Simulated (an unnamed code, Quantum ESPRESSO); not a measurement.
# Mo(110), 4 layers, one monolayer of Na on longbridge sites against a metal electrode, part 2 of 7

Wanted: the capacitance of Mo(110), 4 layers, one monolayer of Na on longbridge sites by the effective screening medium.

Quantum ESPRESSO 7.5; plane-wave DFT, PBE, GBRV ultrasoft pseudopotentials; geometry by the unnamed code with PAW datasets.

So far. Step 2 (Geometry from the unnamed code): The relaxation lowers the energy by 1 meV an atom. Held were the atoms numbered 1 and 2; the forces quoted are those on the free ones.

**3. Self-consistent run: charge -0.021 e**

ESM with bc3 puts vacuum below and a metal electrode at the cell's upper end, z = c/2, which holds the counter charge and sets the zero of potential. tot_charge counts missing electrons, so a negative value adds electrons. The energies and forces that the log prints for charged cells are not used here.

Level of this step: plane-wave DFT, PBE, GBRV ultrasoft pseudopotentials (Quantum ESPRESSO 7.5).

Input file q0.in:

```
&control
  prefix = 'q0'
  outdir = './out'
  pseudo_dir = './pseudo'
  calculation = 'scf'
  tprnfor = .true.
/
&system
  ibrav = 0
  nat = 5
  ntyp = 2
  ecutwfc = 40
  ecutrho = 200
  occupations = 'smearing'
  smearing = 'mv'
  degauss = 0.02
  assume_isolated = 'esm'
  esm_bc = 'bc3'
  tot_charge = -0.021
/
&electrons
  conv_thr = 1e-08
  mixing_beta = 0.4
  electron_maxstep = 120
  mixing_mode = 'local-TF'
/
ATOMIC_SPECIES
  Mo  95.9500  mo_pbe_v1.uspp.F.UPF
  Na  22.9898  na_pbe_v1.5.uspp.F.UPF
CELL_PARAMETERS angstrom
  2.22738636070000 -1.57500000000000 0.00000000000000
  2.22738636070000 1.57500000000000 0.00000000000000
  0.00000000000000 0.00000000000000 24.68215908220000
ATOMIC_POSITIONS crystal
  Mo  0.000000000000 0.000000000000 -0.166914305139
  Mo  0.500000000000 0.500000000000 -0.076671536939
  Mo  -0.000000000000 0.000000000000 0.014269333987
  Mo  0.500000000000 0.500000000000 0.102795308728
  Na  0.000000000000 -0.000000000000 0.216115835522
K_POINTS automatic
  10 10 1 0 0 0
```

Command:

```console
> OMP_NUM_THREADS=1 mpirun -n 4 pw.x -nk 4 -in q0.in > q0.out
```

The program printed:

```text
Program PWSCF v.7.5 starts
[citation notice left out]

     Parallel version (MPI & OpenMP), running on       4 processor cores
     Number of MPI processes:                 4
     Threads/MPI process:                     1

     MPI processes distributed on     1 nodes
[...]
Current dimensions of program PWSCF are:
     Max number of different atomic species (ntypx) = 10
     Max number of k-points (npk) =  40000
     Max angular momentum in pseudopotentials (lmaxx) =  4
     Message from routine setup:
     using ibrav=0 with symmetry is DISCOURAGED, use correct ibrav instead

     K-points division:     npool     =       4
     Subspace diagonalization in iterative solution of the eigenvalue problem:
     a serial algorithm will be used

     G-vector sticks info
     --------------------
     sticks:   dense  smooth     PW     G-vecs:    dense   smooth      PW
     Sum         399     315     99                55867    39889    7495

     Using Slab Decomposition

     bravais-lattice index     =            0
     lattice parameter (alat)  =       5.1551  a.u.
     unit-cell volume          =    1168.6538 (a.u.)^3
     number of atoms/cell      =            5
     number of atomic types    =            2
     number of electrons       =        65.02
     number of Kohn-Sham states=           39
     kinetic-energy cutoff     =      40.0000  Ry
     charge density cutoff     =     200.0000  Ry
     scf convergence threshold =      1.0E-08
     mixing beta               =       0.4000
     number of iterations used =            8  local-TF  mixing
     Exchange-correlation=  SLA  PW   PBX  PBC
                           (   1   4   3   4   0   0   0)

     Effective Screening Medium Method
     =================================
     Boundary Conditions: Vacuum-Slab-Metal
     total charge in unit cell        =  -0.0210
     grid points for fit at edges     =        4

     celldm(1)=   5.155135  celldm(2)=   0.000000  celldm(3)=   0.000000
     celldm(4)=   0.000000  celldm(5)=   0.000000  celldm(6)=   0.000000

     crystal axes: (cart. coord. in units of alat)
               a(1) = (   0.816497  -0.577350   0.000000 )
               a(2) = (   0.816497   0.577350   0.000000 )
               a(3) = (   0.000000   0.000000   9.047779 )

     reciprocal axes: (cart. coord. in units 2 pi/alat)
               b(1) = (  0.612372 -0.866025  0.000000 )
               b(2) = (  0.612372  0.866025 -0.000000 )
               b(3) = ( -0.000000  0.000000  0.110524 )

     PseudoPot. # 1 for Mo read from file:
     ./pseudo/mo_pbe_v1.uspp.F.UPF
     Pseudo is Ultrasoft + core correction, Zval = 14.0
     Generated by new atomic code, or converted to UPF format
     Using radial grid of  889 points,  6 beta functions with:
                l(1) =   0
                l(2) =   0
                l(3) =   1
                l(4) =   1
                l(5) =   2
                l(6) =   2
     Q(r) pseudized with  6 coefficients,  rinner =    1.000   1.000   1.000
                                                       1.000   1.000

     PseudoPot. # 2 for Na read from file:
     ./pseudo/na_pbe_v1.5.uspp.F.UPF
     Pseudo is Ultrasoft, Zval =  9.0
     Generated by new atomic code, or converted to UPF format
     Using radial grid of  819 points,  5 beta functions with:
                l(1) =   0
                l(2) =   0
                l(3) =   1
                l(4) =   1
                l(5) =   2
     Q(r) pseudized with  8 coefficients,  rinner =    1.250   1.250   1.250
                                                       1.250   1.250

     atomic species   valence    mass     pseudopotential
     Mo               14.00    95.95000     Mo( 1.00)
     Na                9.00    22.98980     Na( 1.00)

      4 Sym. Ops. (no inversion) found

   Cartesian axes

     site n.     atom                  positions (alat units)
         1        Mo     tau(   1) = (   0.0000000   0.0000000  -1.5102037  )
         2        Mo     tau(   2) = (   0.8164966   0.0000000  -0.6937071  )
         3        Mo     tau(   3) = (   0.0000000   0.0000000   0.1291058  )
         4        Mo     tau(   4) = (   0.8164966   0.0000000   0.9300692  )
         5        Na     tau(   5) = (   0.0000000   0.0000000   1.9553682  )

     number of k points=    31  Marzari-Vanderbilt smearing, width (Ry)=  0.0200
                       cart. coord. in units 2pi/alat
        k(    1) = (   0.0000000   0.0000000   0.0000000), wk =   0.0200000
        k(    2) = (   0.0612372   0.0866025   0.0000000), wk =   0.0800000
        k(    3) = (   0.1224745   0.1732051   0.0000000), wk =   0.0800000
        k(    4) = (   0.1837117   0.2598076   0.0000000), wk =   0.0800000
        k(    5) = (   0.2449490   0.3464102   0.0000000), wk =   0.0800000
        k(    6) = (  -0.3061862  -0.4330127   0.0000000), wk =   0.0400000
        k(    7) = (   0.1224745  -0.0000000   0.0000000), wk =   0.0400000
        k(    8) = (   0.1837117   0.0866025   0.0000000), wk =   0.0800000
        k(    9) = (   0.2449490   0.1732051   0.0000000), wk =   0.0800000
        k(   10) = (   0.3061862   0.2598076   0.0000000), wk =   0.0800000
[...]
k(   31) = (  -0.6123724   0.0000000   0.0000000), wk =   0.0200000

     Dense  grid:    55867 G-vectors     FFT dimensions: (  24,  24, 216)

     Smooth grid:    39889 G-vectors     FFT dimensions: (  24,  24, 192)

     Initial potential from superposition of free atoms

     starting charge      64.9895, renormalised to      65.0210

     negative rho (up, down):  2.613E-03 0.000E+00
     Starting wfcs are   57 randomized atomic wfcs

     Self-consistent Calculation

     iteration #  1     ecut=    40.00 Ry     beta= 0.40
     Davidson diagonalization with overlap
     ethr =  1.00E-02,  avg # of iterations =  1.1

     negative rho (up, down):  9.153E-04 0.000E+00

     total energy              =    -652.30168789 Ry
     estimated scf accuracy    <      12.94464855 Ry

     iteration #  2     ecut=    40.00 Ry     beta= 0.40
[...]
negative rho (up, down):  3.073E-04 0.000E+00

[...]
total energy              =    -652.43512373 Ry
     estimated scf accuracy    <       1.13849372 Ry

     iteration #  3     ecut=    40.00 Ry     beta= 0.40
[...]
negative rho (up, down):  5.460E-05 0.000E+00

[...]
total energy              =    -652.51460371 Ry
     estimated scf accuracy    <       0.02562018 Ry

     iteration # 11     ecut=    40.00 Ry     beta= 0.40
[...]
negative rho (up, down):  2.228E-03 0.000E+00

[...]
total energy              =    -652.51948952 Ry
     estimated scf accuracy    <       0.02806052 Ry

     iteration # 12     ecut=    40.00 Ry     beta= 0.40
[...]
negative rho (up, down):  2.086E-03 0.000E+00

[...]
total energy              =    -652.51814670 Ry
     estimated scf accuracy    <       0.00738771 Ry

     iteration # 13     ecut=    40.00 Ry     beta= 0.40
[...]
c_bands:  2 eigenvalues not converged
[...]
negative rho (up, down):  1.223E-03 0.000E+00

[...]
total energy              =    -652.52007100 Ry
     estimated scf accuracy    <       0.00134711 Ry

     iteration # 14     ecut=    40.00 Ry     beta= 0.40
[...]
c_bands:  3 eigenvalues not converged
     c_bands:  3 eigenvalues not converged
     c_bands:  3 eigenvalues not converged
     c_bands:  4 eigenvalues not converged
     c_bands:  3 eigenvalues not converged
     c_bands:  2 eigenvalues not converged
     c_bands:  2 eigenvalues not converged
[...]
negative rho (up, down):  3.421E-03 0.000E+00

[...]
total energy              =    -652.52368266 Ry
     estimated scf accuracy    <       0.00136185 Ry

[...]
iteration # 29     ecut=    40.00 Ry     beta= 0.40
[...]
negative rho (up, down):  2.130E-03 0.000E+00

[...]
total energy              =    -652.51791295 Ry
     estimated scf accuracy    <       0.00000404 Ry

     iteration # 30     ecut=    40.00 Ry     beta= 0.40
[...]
negative rho (up, down):  2.194E-03 0.000E+00

[...]
total energy              =    -652.51769498 Ry
     estimated scf accuracy    <       0.00000142 Ry

     iteration # 31     ecut=    40.00 Ry     beta= 0.40
[...]
negative rho (up, down):  2.219E-03 0.000E+00

[...]
total energy              =    -652.51760465 Ry
     estimated scf accuracy    <       0.00000116 Ry

     iteration # 32     ecut=    40.00 Ry     beta= 0.40
[...]
negative rho (up, down):  2.220E-03 0.000E+00

[...]
total energy              =    -652.51750064 Ry
     estimated scf accuracy    <       0.00000062 Ry

     iteration # 33     ecut=    40.00 Ry     beta= 0.40
[...]
c_bands:  1 eigenvalues not converged
[...]
negative rho (up, down):  2.229E-03 0.000E+00

[...]
total energy              =    -652.51752242 Ry
     estimated scf accuracy    <       0.00000177 Ry

     iteration # 34     ecut=    40.00 Ry     beta= 0.40
[...]
negative rho (up, down):  2.278E-03 0.000E+00

[...]
total energy              =    -652.51731631 Ry
     estimated scf accuracy    <       0.00000020 Ry

     iteration # 35     ecut=    40.00 Ry     beta= 0.40
[...]
negative rho (up, down):  2.283E-03 0.000E+00

[...]
total energy              =    -652.51733708 Ry
     estimated scf accuracy    <       0.00000004 Ry

     iteration # 36     ecut=    40.00 Ry     beta= 0.40
[...]
negative rho (up, down):  2.291E-03 0.000E+00

[...]
End of self-consistent calculation

          k = 0.0000 0.0000 0.0000 (  4945 PWs)   bands (ev):

   -62.5753 -62.4428 -62.2783 -62.1607 -54.3418 -37.0825 -36.6874 -36.2503
   -36.2184 -36.0569 -35.9326 -35.9091 -35.8752 -35.7960 -35.6874 -35.6537
   -35.5651 -26.2117 -26.1464 -26.1021  -8.0239  -6.8713  -6.3397  -6.0659
    -4.5117  -4.4873  -3.8877  -3.1458  -2.7527  -2.6816  -2.6076  -2.2758
    -2.1432  -1.3604  -0.8001  -0.3612  -0.0500   0.1062   0.4141

          k = 0.0612 0.0866 0.0000 (  4958 PWs)   bands (ev):

   -62.5590 -62.4306 -62.2677 -62.1502 -54.3380 -37.0504 -36.6941 -36.2938
   -36.2746 -36.0508 -35.9810 -35.9470 -35.9239 -35.8339 -35.7381 -35.6955
   -35.6052 -26.2064 -26.1705 -26.1151  -7.7107  -6.5775  -6.0412  -5.7545
    -4.4168  -4.3380  -3.8316  -3.1015  -2.9318  -2.8926  -2.6365  -2.2756
    -1.9533  -1.5903  -1.0157  -0.5193  -0.2306  -0.1201   0.2329

          k = 0.1225 0.1732 0.0000 (  4976 PWs)   bands (ev):

   -62.5154 -62.3988 -62.2399 -62.1225 -54.3279 -36.9674 -36.7534 -36.4928
   -36.3665 -36.1668 -36.0711 -36.0462 -36.0249 -35.9162 -35.8751 -35.7295
   -35.6346 -26.2561 -26.1926 -26.1259  -6.9199  -5.9628  -5.3662  -5.1666
    -4.2740  -4.0236  -3.6466  -3.3869  -3.3231  -2.9290  -2.7640  -2.3266
    -2.0498  -1.3513  -1.0824  -0.2778  -0.2013   0.0006   0.0850

          k = 0.1837 0.2598 0.0000 (  5015 PWs)   bands (ev):

   -62.4591 -62.3610 -62.2054 -62.0883 -54.3154 -36.9274 -36.9193 -36.7149
   -36.5265 -36.3562 -36.2602 -36.1552 -36.0460 -35.9925 -35.8983 -35.7439
   -35.6446 -26.3674 -26.1754 -26.1321  -6.1790  -5.7867  -5.1402  -4.9937
    -4.1845  -4.0019  -3.8451  -3.3976  -3.2283  -2.9053  -2.4814  -2.0546
    -1.4242  -0.2036  -0.1573  -0.1090   0.0904   0.2264   0.6861

          k = 0.2449 0.3464 0.0000 (  5020 PWs)   bands (ev):

   -62.4103 -62.3326 -62.1775 -62.0605 -54.3053 -37.1159 -37.0744 -36.7884
   -36.7195 -36.4275 -36.2957 -36.2251 -36.1343 -35.9968 -35.8982 -35.7505
   -35.6507 -26.4569 -26.1616 -26.1362  -6.1136  -6.0429  -5.1806  -5.0959
    -4.4012  -4.2700  -3.9995  -3.7917  -2.7647  -2.3796  -1.3275  -0.8245
    -0.2438   0.0526   0.2501   0.4965   0.6329   0.6738   1.0908

          k =-0.3062-0.4330 0.0000 (  4996 PWs)   bands (ev):

   -62.3903 -62.3229 -62.1667 -62.0498 -54.3014 -37.1914 -37.1592 -36.8478
   -36.7921 -36.3404 -36.3211 -36.2650 -36.2038 -35.9791 -35.9062 -35.7517
   -35.6530 -26.4908 -26.1563 -26.1376  -6.1948  -6.1868  -5.2025  -5.1926
    -4.4522  -4.4399  -4.0649  -3.9939  -2.2407  -2.2010  -0.5033  -0.4975
     0.2561   0.2822   0.4667   0.4924   0.5788   1.1518   1.3550

[...]
the Fermi energy is    -1.2258 ev

!    total energy              =    -652.51736218 Ry
     estimated scf accuracy    <          8.6E-09 Ry
     smearing contrib. (-TS)   =      -0.00124710 Ry
     internal energy E=F+TS    =    -652.51611508 Ry

     The total energy is F=E-TS. E is the sum of the following terms:
     one-electron contribution =  -83950.39033374 Ry
     hartree contribution      =   41963.33007771 Ry
     xc contribution           =     -91.63168558 Ry
     ewald contribution        =   41426.17582654 Ry

     convergence has been achieved in  36 iterations

     negative rho (up, down):  2.291E-03 0.000E+00

     Forces acting on atoms (cartesian axes, Ry/au):

     atom    1 type  1   force =     0.00000000    0.00000000    0.01896355
     atom    2 type  1   force =     0.00000000    0.00000000   -0.01865456
     atom    3 type  1   force =     0.00000000    0.00000000   -0.00040215
     atom    4 type  1   force =     0.00000000    0.00000000   -0.00039216
     atom    5 type  2   force =     0.00000000    0.00000000    0.00036605

     Total force =     0.026609     Total SCF correction =     0.000602

[...]
=------------------------------------------------------------------------------=
   JOB DONE.
=------------------------------------------------------------------------------=
[...]
```

Read from the output:

| Property | Result |
| --- | --- |
| Fermi energy | -1.226 eV |
| vacuum line at the lower end of the cell, over the Fermi level | 4.723 eV |
| slope of the potential above | -0.5400 eV/Å |
| vacuum line at the upper end of the cell, over the Fermi level | 1.226 eV |

Electrostatic potential energy of an electron; zero at the Fermi level. Table of potential energy, planar mean by z:

| z (Å) | potential energy, planar mean (eV) |
| --- | --- |
| -12.0 | 4.72 |
| -11.5 | 4.72 |
| -11.0 | 4.72 |
| -10.5 | 4.72 |
| -10.0 | 4.72 |
| -9.5 | 4.72 |
| -9.0 | 4.72 |
| -8.5 | 4.72 |
| -8.0 | 4.71 |
| -7.5 | 4.70 |
| -7.0 | 4.64 |
| -6.5 | 4.47 |
| -6.0 | 3.93 |
| -5.5 | 2.28 |
| -5.0 | -3.19 |
| -4.5 | -22.6 |
| -4.0 | -32.9 |
| -3.5 | -11.3 |
| -3.0 | -2.21 |
| -2.5 | -11.8 |
| -2.0 | -33.3 |
| -1.5 | -22.1 |
| -1.0 | -3.85 |
| -0.5 | -4.57 |
| 0.0 | -24.3 |
| 0.5 | -32.4 |
| 1.0 | -10.4 |
| 1.5 | -2.59 |
| 2.0 | -14.9 |
| 2.5 | -34.0 |
| 3.0 | -18.4 |
| 3.5 | -1.65 |
| 4.0 | 1.62 |
| 4.5 | -0.152 |
| 5.0 | 26.4 |
| 5.5 | 36.5 |
| 6.0 | 1.01 |
| 6.5 | 0.593 |
| 7.0 | 2.23 |
| 7.5 | 2.94 |
| 8.0 | 3.14 |
| 8.5 | 3.10 |
| 9.0 | 2.94 |
| 9.5 | 2.72 |
| 10.0 | 2.47 |
| 10.5 | 2.21 |
| 11.0 | 1.95 |
| 11.5 | 1.68 |
| 12.0 | 1.41 |

The run needed 36 iterations to bring the estimated error under 1e-08 Ry.

Inside the slab this potential holds the local part of the pseudopotentials, which can be repulsive at the nuclei; only its value in the vacuum has a meaning of its own.

Gauss's law asks for a slope of 180.95 q/A = -0.542 eV/Å in the gap; the run gives -0.540.

[end of part 2 of 7]

[Logs are printed without paths, hosts, clocks, repeated set-up lines and the standing remarks that a program may print on its own settings, such as how far it seeks lower states.]

[Hosts, paths, dates, database ids (printed as entryN), source tags and the programs' standing remarks are cut or masked in the printed files.]

[Maps of the electrostatic potential energy from the unnamed code leave out the sawtooth potential of an applied field or a dipole correction, so their vacuum need not be flat; planar profiles and work functions include it.]
